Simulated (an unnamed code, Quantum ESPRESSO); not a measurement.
# Thickness dependence of 2H-MoSe2, part 6 of 8

Wanted: polarisability and band edges of 2H-MoSe2, layer by layer.

Quantum ESPRESSO 7.5; plane-wave DFT, PBEsol, GBRV ultrasoft pseudopotentials; geometry by the unnamed code with PAW datasets.

So far. Step 13 (Potential by pp.x, 2 layers): The slope in the vacuum is 0.100 eV/Å for an applied 0.10 V/Å, as it should be. Step 14 (Band structure, 2 layers: no field): Along this path the valence top lies at Γ and the conduction bottom between K and Γ.

## 16. Geometry from the unnamed code, 3 layers

Level of this step: plane-wave DFT, PBE-D3(BJ), unnamed-code PAW (unnamed code).

System of this step: 2H-MoSe2, 3 layers, AA' stacking. The cell holds 9 atoms: 6 Se and 3 Mo. Cell: a = 3.320 Å, b = 3.320 Å, c = 34.193 Å, α = 90.0°, β = 90.0°, γ = 120.0°. It derives from MoSe2. Vacuum lies along c.

File input.yaml:

```yaml
crystal:
  lattice:
    - [3.32, 0.0, 0.0]
    - [-1.66, 2.8752043406, 0.0]
    - [0.0, 0.0, 34.1931910207]
  atoms:
    - { symbol: Se, position: [0.3333333333, 0.6666666667, 0.2485875037] }
    - { symbol: Mo, position: [0.0, 0.0, 0.3002215216] }
    - { symbol: Se, position: [0.3333333333, 0.6666666667, 0.3518555395] }
    - { symbol: Se, position: [0.0, 0.0, 0.4483659821] }
    - { symbol: Mo, position: [0.3333333333, 0.6666666667, 0.5] }
    - { symbol: Se, position: [0.0, 0.0, 0.5516340179] }
    - { symbol: Se, position: [0.3333333333, 0.6666666667, 0.6481444605] }
    - { symbol: Mo, position: [0.0, 0.0, 0.6997784784] }
    - { symbol: Se, position: [0.3333333333, 0.6666666667, 0.7514124963] }
kpoints:
  mp_grid: { grid: [12, 12, 1] }
hamiltonian:
  xc: pbe
  dispersion: d3bj
scf:
  occupations: { method: fermi_dirac, width: 0.05 }
  convergence: { dr2_threshold: 1.0e-08 }
efield:
  axis: 3
  dipole_correction: true
  ramp_position: 0.97
  ramp_width: 0.04
relax:
  f_tol: 0.01
  cell: { fix: [c, alpha, beta] }
output:
  write_potential: true
  write_density: true
  volumetric_format: npy
```

On the command line:

```sh
> dft run input.yaml --threads 4 --pin off --max-ram 16384MiB --backend cpu --events-out ev --progress --plain --runs-dir out
```

Numbers of over 12 decimals in the logs are rounded to 6 here.

The program printed:

```text
[...]
Crystal: 9 atoms, lattice volume = 326.397 Å³
Basis set: ecut = 420 eV, 6475 PW (Γ), exchange–correlation on 48×48×480 points (8 copies of the dense FFT grid, shifted against one another)
Bands: 83, of which v1, the nominal top of the filled ones, is band 69 counted from 1 (68 counted from 0)
Symmetry: 6 space group operations
k-points: 19 of 144 (time reversal used)
[...]
SCF iter   1: F=—  HF=-47691.842945 eV  |F-HF|=—  |Δ(HF+E_count)|=         —  Δρ=4.38e-3  dr2=2.22e-1  ethr=1.77e-3  p=-0.000 e·Å  D=-1.07e-5 V/Å  ΔV_dip=0.00 eV  dr2_dipole=9.92e-9  V_vac-E_F(+/−)=4.32/4.32 eV  ⟨swp⟩=7.7  Hψ=6025  notcnv=0  defer=4
[...]
SCF iter  10: F=-47691.843735 eV  HF=-47691.843735 eV  |F-HF|=7.63e-9  |Δ(HF+E_count)|=   5.13e-8  Δρ=1.01e-6  dr2=7.37e-9  ethr=7.25e-12  p=0.000 e·Å  D=3.45e-6 V/Å  ΔV_dip=-0.00 eV  dr2_dipole=1.10e-11  V_vac-E_F(+/−)=4.65/4.65 eV  ⟨swp⟩=8.1  Hψ=10254  notcnv=0
SCF 1 converged in 10 iterations: F = -47691.843735 eV  dr2 = 7.37e-9
[...]
relax step   1: F+E_penalty+E_count = -47691.84373518 eV  Δ(F+E_penalty+E_count) = +0.000e0 eV  max|allowed force component| = 1.482e0 eV/Å  Δτ_max = 0.0000 Å  P = -5.347 GPa  Ω = 326.397 Å³  fix = [c, alpha, beta]  reactions: c -8.167 GPa  (10 SCF iters, accepted)
Crystal: 9 atoms, lattice volume = 316.271 Å³
Basis set: ecut = 420 eV, 6307 PW (Γ), exchange–correlation on 48×48×480 points (8 copies of the dense FFT grid, shifted against one another)
[...]
SCF iter  11: F=-47691.902175 eV  HF=-47691.902175 eV  |F-HF|=4.41e-9  |Δ(HF+E_count)|=   1.35e-8  Δρ=8.75e-7  dr2=3.52e-9  ethr=7.25e-12  p=-0.000 e·Å  D=-1.67e-6 V/Å  ΔV_dip=0.00 eV  dr2_dipole=9.74e-13  V_vac-E_F(+/−)=4.57/4.57 eV  ⟨swp⟩=9.2  Hψ=9632  notcnv=0
SCF 2 converged in 11 iterations: F = -47691.902175 eV  dr2 = 3.52e-9
[...]
relax step   2: F+E_penalty+E_count = -47691.90217474 eV  Δ(F+E_penalty+E_count) = -5.844e-2 eV  max|allowed force component| = 1.733e0 eV/Å  Δτ_max = 0.1946 Å  P = +4.587 GPa  Ω = 316.271 Å³  energy of the carried Pulay correction = +7.208e-4 eV  fix = [c, alpha, beta]  reactions: c +7.150 GPa  (11 SCF iters, accepted)
Crystal: 9 atoms, lattice volume = 316.520 Å³
[...]
SCF iter  11: F=-47692.359843 eV  HF=-47692.359843 eV  |F-HF|=2.67e-9  |Δ(HF+E_count)|=   4.90e-8  Δρ=1.08e-6  dr2=9.69e-9  ethr=7.25e-12  p=0.000 e·Å  D=1.81e-6 V/Å  ΔV_dip=-0.00 eV  dr2_dipole=9.68e-13  V_vac-E_F(+/−)=4.60/4.60 eV  ⟨swp⟩=7.3  Hψ=10551  notcnv=0
SCF 3 converged in 11 iterations: F = -47692.359843 eV  dr2 = 9.69e-9
relax step   3: F+E_penalty+E_count = -47692.35984330 eV  Δ(F+E_penalty+E_count) = -4.577e-1 eV  max|allowed force component| = 2.330e-1 eV/Å  Δτ_max = 0.1906 Å  P = -0.688 GPa  Ω = 316.520 Å³  energy of the carried Pulay correction = +7.028e-4 eV  fix = [c, alpha, beta]  reactions: c -1.792 GPa  (11 SCF iters, accepted)
[...]
relax step   4: F+E_penalty+E_count = -47692.40313533 eV  Δ(F+E_penalty+E_count) = -4.329e-2 eV  max|allowed force component| = 6.349e-2 eV/Å  Δτ_max = 0.1946 Å  P = -0.352 GPa  Ω = 318.205 Å³  energy of the carried Pulay correction = +5.814e-4 eV  fix = [c, alpha, beta]  reactions: c -0.746 GPa  (13 SCF iters, accepted)
[...]
relax step   5: F+E_penalty+E_count = -47692.41674122 eV  Δ(F+E_penalty+E_count) = -1.361e-2 eV  max|allowed force component| = 1.444e-2 eV/Å  Δτ_max = 0.1315 Å  P = -0.083 GPa  Ω = 318.230 Å³  energy of the carried Pulay correction = +5.796e-4 eV  fix = [c, alpha, beta]  reactions: c -0.201 GPa  (11 SCF iters, accepted)
[...]
relax step   6: F+E_penalty+E_count = -47692.41763373 eV  Δ(F+E_penalty+E_count) = -8.925e-4 eV  max|allowed force component| = 6.449e-3 eV/Å  Δτ_max = 0.0558 Å  P = +0.004 GPa  Ω = 318.370 Å³  energy of the carried Pulay correction = +5.695e-4 eV  fix = [c, alpha, beta]  reactions: c +0.018 GPa  (10 SCF iters, accepted)
[...]
relax step   7: F+E_penalty+E_count = -47692.41772035 eV  Δ(F+E_penalty+E_count) = -8.662e-5 eV  max|allowed force component| = 2.610e-3 eV/Å  Δτ_max = 0.0143 Å  P = -0.003 GPa  Ω = 318.342 Å³  energy of the carried Pulay correction = +5.715e-4 eV  fix = [c, alpha, beta]  reactions: c -0.009 GPa  (9 SCF iters, accepted)
[...]
SCF iter   5: F=-47692.417103 eV  HF=-47692.417103 eV  |F-HF|=4.95e-10  |Δ(HF+E_count)|=  8.08e-10  Δρ=2.84e-7  dr2=1.36e-10  ethr=7.25e-12  p=0.000 e·Å  D=1.16e-6 V/Å  ΔV_dip=-0.00 eV  dr2_dipole=3.92e-12  V_vac-E_F(+/−)=4.53/4.53 eV  ⟨swp⟩=7.0  Hψ=9096  notcnv=0
SCF 8 converged in 5 iterations: F = -47692.417103 eV  dr2 = 1.36e-10
relax step   8: F+E_penalty+E_count = -47692.41710253 eV  Δ(F+E_penalty+E_count) = +6.178e-4 eV  max|allowed force component| = 2.661e-3 eV/Å  Δτ_max = 0.0000 Å  P = -0.002 GPa  Ω = 318.342 Å³  fix = [c, alpha, beta]  reactions: c -0.007 GPa  stress off target by 9.94e-4 GPa on what of the cell is left free  SCF on the basis re-selected at this cell (its energy is not comparable with the rows above)  (5 SCF iters)
[...]
SCF converged after 5 iterations
Free energy (F): -47692.417103 eV
[...]
Internal energy: -47692.417099 eV  (E = F + TS)
E sigma→0 (E₀):  -47692.417101 eV
Entropy (-TS):   -0.000004 eV (-0.000 meV/atom)
Fermi energy:    5.368651 eV
Dipole field:    D = -0.000001 V/Å  (p = -0.000002 e·Å, saw-weighted, corrected)
Work function:   Φ+ = 4.5260 eV   Φ− = 4.5260 eV
[...]
--- Forces (eV/Å), atoms counted from 1 ---
  atom   1  Se     0.00000000     0.00000000    -0.00052318
  atom   2  Mo     0.00000000    -0.00000000     0.00039948
  atom   3  Se     0.00000000     0.00000000     0.00240270
  atom   4  Se    -0.00000000    -0.00000000    -0.00266102
  atom   5  Mo     0.00000000     0.00000000    -0.00068827
  atom   6  Se     0.00000000    -0.00000000    -0.00023785
  atom   7  Se     0.00000000     0.00000000     0.00086644
  atom   8  Mo     0.00000000    -0.00000000     0.00029985
  atom   9  Se     0.00000000     0.00000000     0.00014266
  max |Σ_I F_I| component: 7.98e-7 eV/Å
--- Stress (GPa, compression-positive) ---
        0.000994       0.000000      -0.000000
        0.000000       0.000994      -0.000000
       -0.000000      -0.000000      -0.007045
  P = ⅓ Tr σ = -0.0017 GPa (-0.017 kbar)
--- Band table (eV; the first three rows and the last of 19) ---
  k-point 0: bands = [... 65 lower, 3.5329, 4.0214, 4.7114, 4.9398, 7.4766, 7.4766, 7.5102, 7.5102, ... 10 higher]
  k-point 1: bands = [... 65 lower, 3.8463, 4.0420, 4.6521, 4.7912, 7.2631, 7.2635, 7.2709, 7.3400, ... 10 higher]
  k-point 2: bands = [... 65 lower, 3.8320, 3.9830, 4.2924, 4.3231, 6.6014, 6.7294, 6.8860, 6.9428, ... 10 higher]
  k-point 18: bands = [... 65 lower, 2.5364, 4.5079, 4.5968, 4.6805, 6.1693, 6.1783, 6.1815, 6.6949, ... 10 higher]
--- Relaxed structure (7 steps of the walk, 7 accepted, 1 SCFs on fresh bases) ---
[...]
cell:  # Å, volume = 318.3423 Å³
    - [3.278778, -1.525503191551373e-18, 0]
    - [-1.639389, 2.839505, 0]
    - [0, 0, 34.1931910207]
  atoms:
    - { symbol: Se, position: [0.333333, 0.666667, 0.264584] }
    - { symbol: Mo, position: [5.089787002713625e-18, -2.1701890401338522e-17, 0.313575] }
    - { symbol: Se, position: [0.333333, 0.666667, 0.362557] }
    - { symbol: Se, position: [1.0474200003604591e-18, -2.1701890401338506e-17, 0.451114] }
    - { symbol: Mo, position: [0.333333, 0.666667, 0.500058] }
[...]
- { symbol: Se, position: [0.333333, 0.666667, 0.637385] }
    - { symbol: Mo, position: [-5.111799544221255e-18, -2.1701890401338503e-17, 0.686367] }
    - { symbol: Se, position: [0.333333, 0.666667, 0.735359] }
```

Run time: 2.2 min. Hardware: 4 threads of Arm Neoverse V1, shared host; peak memory 1.1 GiB.

Step by step:

| step | energy less that of the first step (eV) | largest force component (eV/Å) | pressure (GPa) | volume (Å³) |
| --- | --- | --- | --- | --- |
| 1 | 0.0000 | 1.4822 | -5.35 | 326.40 |
| 2 | -0.0584 | 1.7331 | 4.59 | 316.27 |
| 3 | -0.5161 | 0.2330 | -0.69 | 316.52 |
| 4 | -0.5594 | 0.0635 | -0.35 | 318.20 |
| 5 | -0.5730 | 0.0144 | -0.08 | 318.23 |
| 6 | -0.5739 | 0.0064 | 0.00 | 318.37 |
| 7 | -0.5740 | 0.0026 | 0.00 | 318.34 |
| 8* | -0.5734 | 0.0027 | 0.00 | 318.34 |

Relaxation steps marked * repeat the geometry before them on a plane-wave basis chosen anew for their cell, so energy and pressure can jump there.

| cell as run | before | after | change |
| --- | --- | --- | --- |
| a (Å) | 3.320 | 3.279 | -1.2 % |
| b (Å) | 3.320 | 3.279 | -1.2 % |

The atoms that moved most (Å, along periodic axes as changes of fractional coordinates times the final cell, across vacuum about the mean position):

| atom | dx | dy | dz | length |
| --- | --- | --- | --- | --- |
| Se9 | 0.000 | 0.000 | -0.549 | 0.549 |
| Se1 | 0.000 | 0.000 | 0.547 | 0.547 |
| Mo8 | 0.000 | 0.000 | -0.459 | 0.459 |
| Mo2 | 0.000 | 0.000 | 0.457 | 0.457 |
| Se7 | 0.000 | 0.000 | -0.368 | 0.368 |
| Se3 | 0.000 | 0.000 | 0.366 | 0.366 |
| Se4 | 0.000 | 0.000 | 0.094 | 0.094 |
| Se6 | 0.000 | 0.000 | -0.090 | 0.090 |

This step gave:

```
free energy                                                      : -47692.4171 eV
Fermi energy                                                     : 5.369 eV
gap by band count                                                : 0.9539 eV
dipole along the normal                                          : -1.68e-6 e·Å
vacuum level at the upper face over a Fermi level inside the gap : 4.526 eV
vacuum level at the lower face over a Fermi level inside the gap : 4.526 eV
```

## 17. Ground state, 3 layers: no field

Level of this step: plane-wave DFT, PBEsol, GBRV ultrasoft pseudopotentials (Quantum ESPRESSO 7.5).

File n3.f0.in:

```
&control
  prefix = 'n3.f0'
  outdir = './out'
  pseudo_dir = './pseudo'
  calculation = 'scf'
  tprnfor = .true.
  tefield = .true.
  dipfield = .true.
/
&system
  ibrav = 0
  nat = 9
  ntyp = 2
  ecutwfc = 40
  ecutrho = 200
  occupations = 'smearing'
  smearing = 'fd'
  degauss = 0.004
  edir = 3
  emaxpos = 0.97
  eopreg = 0.04
  eamp = 0.0
  nbnd = 43
/
&electrons
  conv_thr = 1e-09
  mixing_beta = 0.4
  electron_maxstep = 120
  mixing_mode = 'plain'
/
ATOMIC_SPECIES
  Se  78.9710  se_pbesol_v1.uspp.F.UPF
  Mo  95.9500  mo_pbesol_v1.uspp.F.UPF
CELL_PARAMETERS angstrom
  3.27877846639045 -0.00000000000000 -0.00000000000000
  -1.63938923319523 2.83950544527551 -0.00000000000000
  -0.00000000000000 -0.00000000000000 34.19319102070000
ATOMIC_POSITIONS crystal
  Se  0.333333333333 0.666666666667 0.264584212709
  Mo  0.000000000000 -0.000000000000 0.313575451266
  Se  0.333333333333 0.666666666667 0.362556581819
  Se  0.000000000000 -0.000000000000 0.451114068220
  Mo  0.333333333333 0.666666666667 0.500057752591
  Se  -0.000000000000 -0.000000000000 0.549001590633
  Se  0.333333333333 0.666666666667 0.637385036071
  Mo  -0.000000000000 -0.000000000000 0.686366795054
  Se  0.333333333333 0.666666666667 0.735358511637
K_POINTS automatic
  12 12 1 0 0 0
```

On the command line:

```sh
> OMP_NUM_THREADS=1 mpirun -n 4 pw.x -nk 4 -in n3.f0.in > n3.f0.out
```

The program printed:

```text
[banner, memory and clock lines left out]
Program PWSCF v.7.5 starts
[...]
number of electrons       =        78.00
     number of Kohn-Sham states=           43
     kinetic-energy cutoff     =      40.0000  Ry
     charge density cutoff     =     200.0000  Ry
[...]
number of k points=    74  Fermi-Dirac smearing, width (Ry)=  0.0040
[...]
Dense  grid:   102255 G-vectors     FFT dimensions: (  27,  27, 300)
[...]
negative rho (up, down):  3.443E-03 0.000E+00
[...]
Starting wfcs are   63 randomized atomic wfcs
[...]
negative rho (up, down):  3.411E-03 0.000E+00
[...]
estimated scf accuracy    <       0.64823869 Ry
[...]
negative rho (up, down):  3.437E-03 0.000E+00
[...]
estimated scf accuracy    <       1.29850968 Ry
[...]
negative rho (up, down):  3.618E-03 0.000E+00
[...]
estimated scf accuracy    <       0.04509925 Ry
[...]
negative rho (up, down):  3.656E-03 0.000E+00
[...]
estimated scf accuracy    <       0.29871848 Ry
[...]
negative rho (up, down):  3.601E-03 0.000E+00
[...]
estimated scf accuracy    <       0.08439008 Ry
[...]
negative rho (up, down):  3.510E-03 0.000E+00
[...]
estimated scf accuracy    <       0.01691070 Ry
[...]
negative rho (up, down):  3.545E-03 0.000E+00
[...]
estimated scf accuracy    <       0.03191757 Ry
[...]
negative rho (up, down):  3.548E-03 0.000E+00
[...]
estimated scf accuracy    <       0.00469626 Ry
[...]
negative rho (up, down):  3.556E-03 0.000E+00
[...]
estimated scf accuracy    <       0.00156961 Ry
[...]
negative rho (up, down):  3.565E-03 0.000E+00
[...]
estimated scf accuracy    <       0.00005153 Ry
[...]
negative rho (up, down):  3.561E-03 0.000E+00
[...]
estimated scf accuracy    <       0.00047761 Ry
[...]
negative rho (up, down):  3.560E-03 0.000E+00
[...]
estimated scf accuracy    <       0.00005233 Ry
[...]
negative rho (up, down):  3.559E-03 0.000E+00
[...]
estimated scf accuracy    <       0.00001795 Ry
[...]
negative rho (up, down):  3.558E-03 0.000E+00
[...]
estimated scf accuracy    <       0.00000087 Ry
[...]
negative rho (up, down):  3.558E-03 0.000E+00
[...]
estimated scf accuracy    <       0.00000091 Ry
[...]
negative rho (up, down):  3.558E-03 0.000E+00
[...]
estimated scf accuracy    <       0.00000075 Ry
[...]
negative rho (up, down):  3.558E-03 0.000E+00
[...]
estimated scf accuracy    <       0.00000051 Ry
[...]
negative rho (up, down):  3.558E-03 0.000E+00
[...]
estimated scf accuracy    <       0.00000002 Ry
[...]
negative rho (up, down):  3.558E-03 0.000E+00
[...]
estimated scf accuracy    <       0.00000006 Ry
[...]
negative rho (up, down):  3.558E-03 0.000E+00
[...]
estimated scf accuracy    <       0.00000003 Ry
[...]
negative rho (up, down):  3.558E-03 0.000E+00
[...]
estimated scf accuracy    <          2.4E-09 Ry
[...]
negative rho (up, down):  3.558E-03 0.000E+00
[...]
Total length         62.0311 bohr
[...]
estimated scf accuracy    <          1.0E-09 Ry
[...]
negative rho (up, down):  3.558E-03 0.000E+00
[...]
Computed dipole along edir(3) :
        Dipole                0.0000 Ry au,          0.0000 Debye
        Dipole field          0.0000 Ry au,
        Potential amp.       -0.0000 Ry
        Total length         62.0311 bohr
[...]
the Fermi energy is     4.2189 ev
!    total energy              =    -678.31340985 Ry
     estimated scf accuracy    <          3.5E-10 Ry
     smearing contrib. (-TS)   =      -0.00000091 Ry
     internal energy E=F+TS    =    -678.31340894 Ry
[...]
one-electron contribution =   -5436.63465471 Ry
     hartree contribution      =    2732.78823373 Ry
     xc contribution           =    -234.36857099 Ry
     ewald contribution        =    2259.90158303 Ry
     electric field correction =       0.00000000 Ry
     convergence has been achieved in  23 iterations
     negative rho (up, down):  3.558E-03 0.000E+00
[...]
Total force =     0.026288     Total SCF correction =     0.000043
[...]
```

This step gave:

```
free energy                          : -9228.9241 eV
Fermi energy                         : 4.219 eV
dipole along the normal              : 0 e·Å
valence top, on the run's zero       : 3.810 eV
conduction bottom, on the run's zero : 4.731 eV
gap by band count                    : 0.9208 eV
```

## 18. Potential by pp.x, 3 layers

File n3.f0.pot.in:

```
&inputpp
  prefix = 'n3.f0'
  outdir = './out'
  filplot = 'n3.f0.pot.dat'
  plot_num = 11
/
```

On the command line:

```sh
> OMP_NUM_THREADS=1 mpirun -n 4 pp.x -in n3.f0.pot.in > n3.f0.pot.out
```

This step gave:

- slope of the potential above: 4.30e-5 eV/Å
- upper vacuum line continued to the top atoms, over the valence top: 5.011 eV
- slope of the potential below: -2.99e-5 eV/Å
- lower vacuum line continued to the bottom atoms, over the valence top: 5.012 eV
- vacuum level at the upper face over the valence top of the mesh: 5.012 eV
- vacuum level at the lower face over the valence top of the mesh: 5.012 eV

(Part 6 of 8 ends here.)

[Logs are printed without paths, hosts, clocks, repeated set-up lines and the standing remarks that a program may print on its own settings, such as how far it seeks lower states.]

[Hosts, paths, dates, database ids (printed as entryN), source tags and the programs' standing remarks are cut or masked in the printed files.]

[Maps of the electrostatic potential energy from the unnamed code leave out the sawtooth potential of an applied field or a dipole correction, so their vacuum need not be flat; planar profiles and work functions include it.]
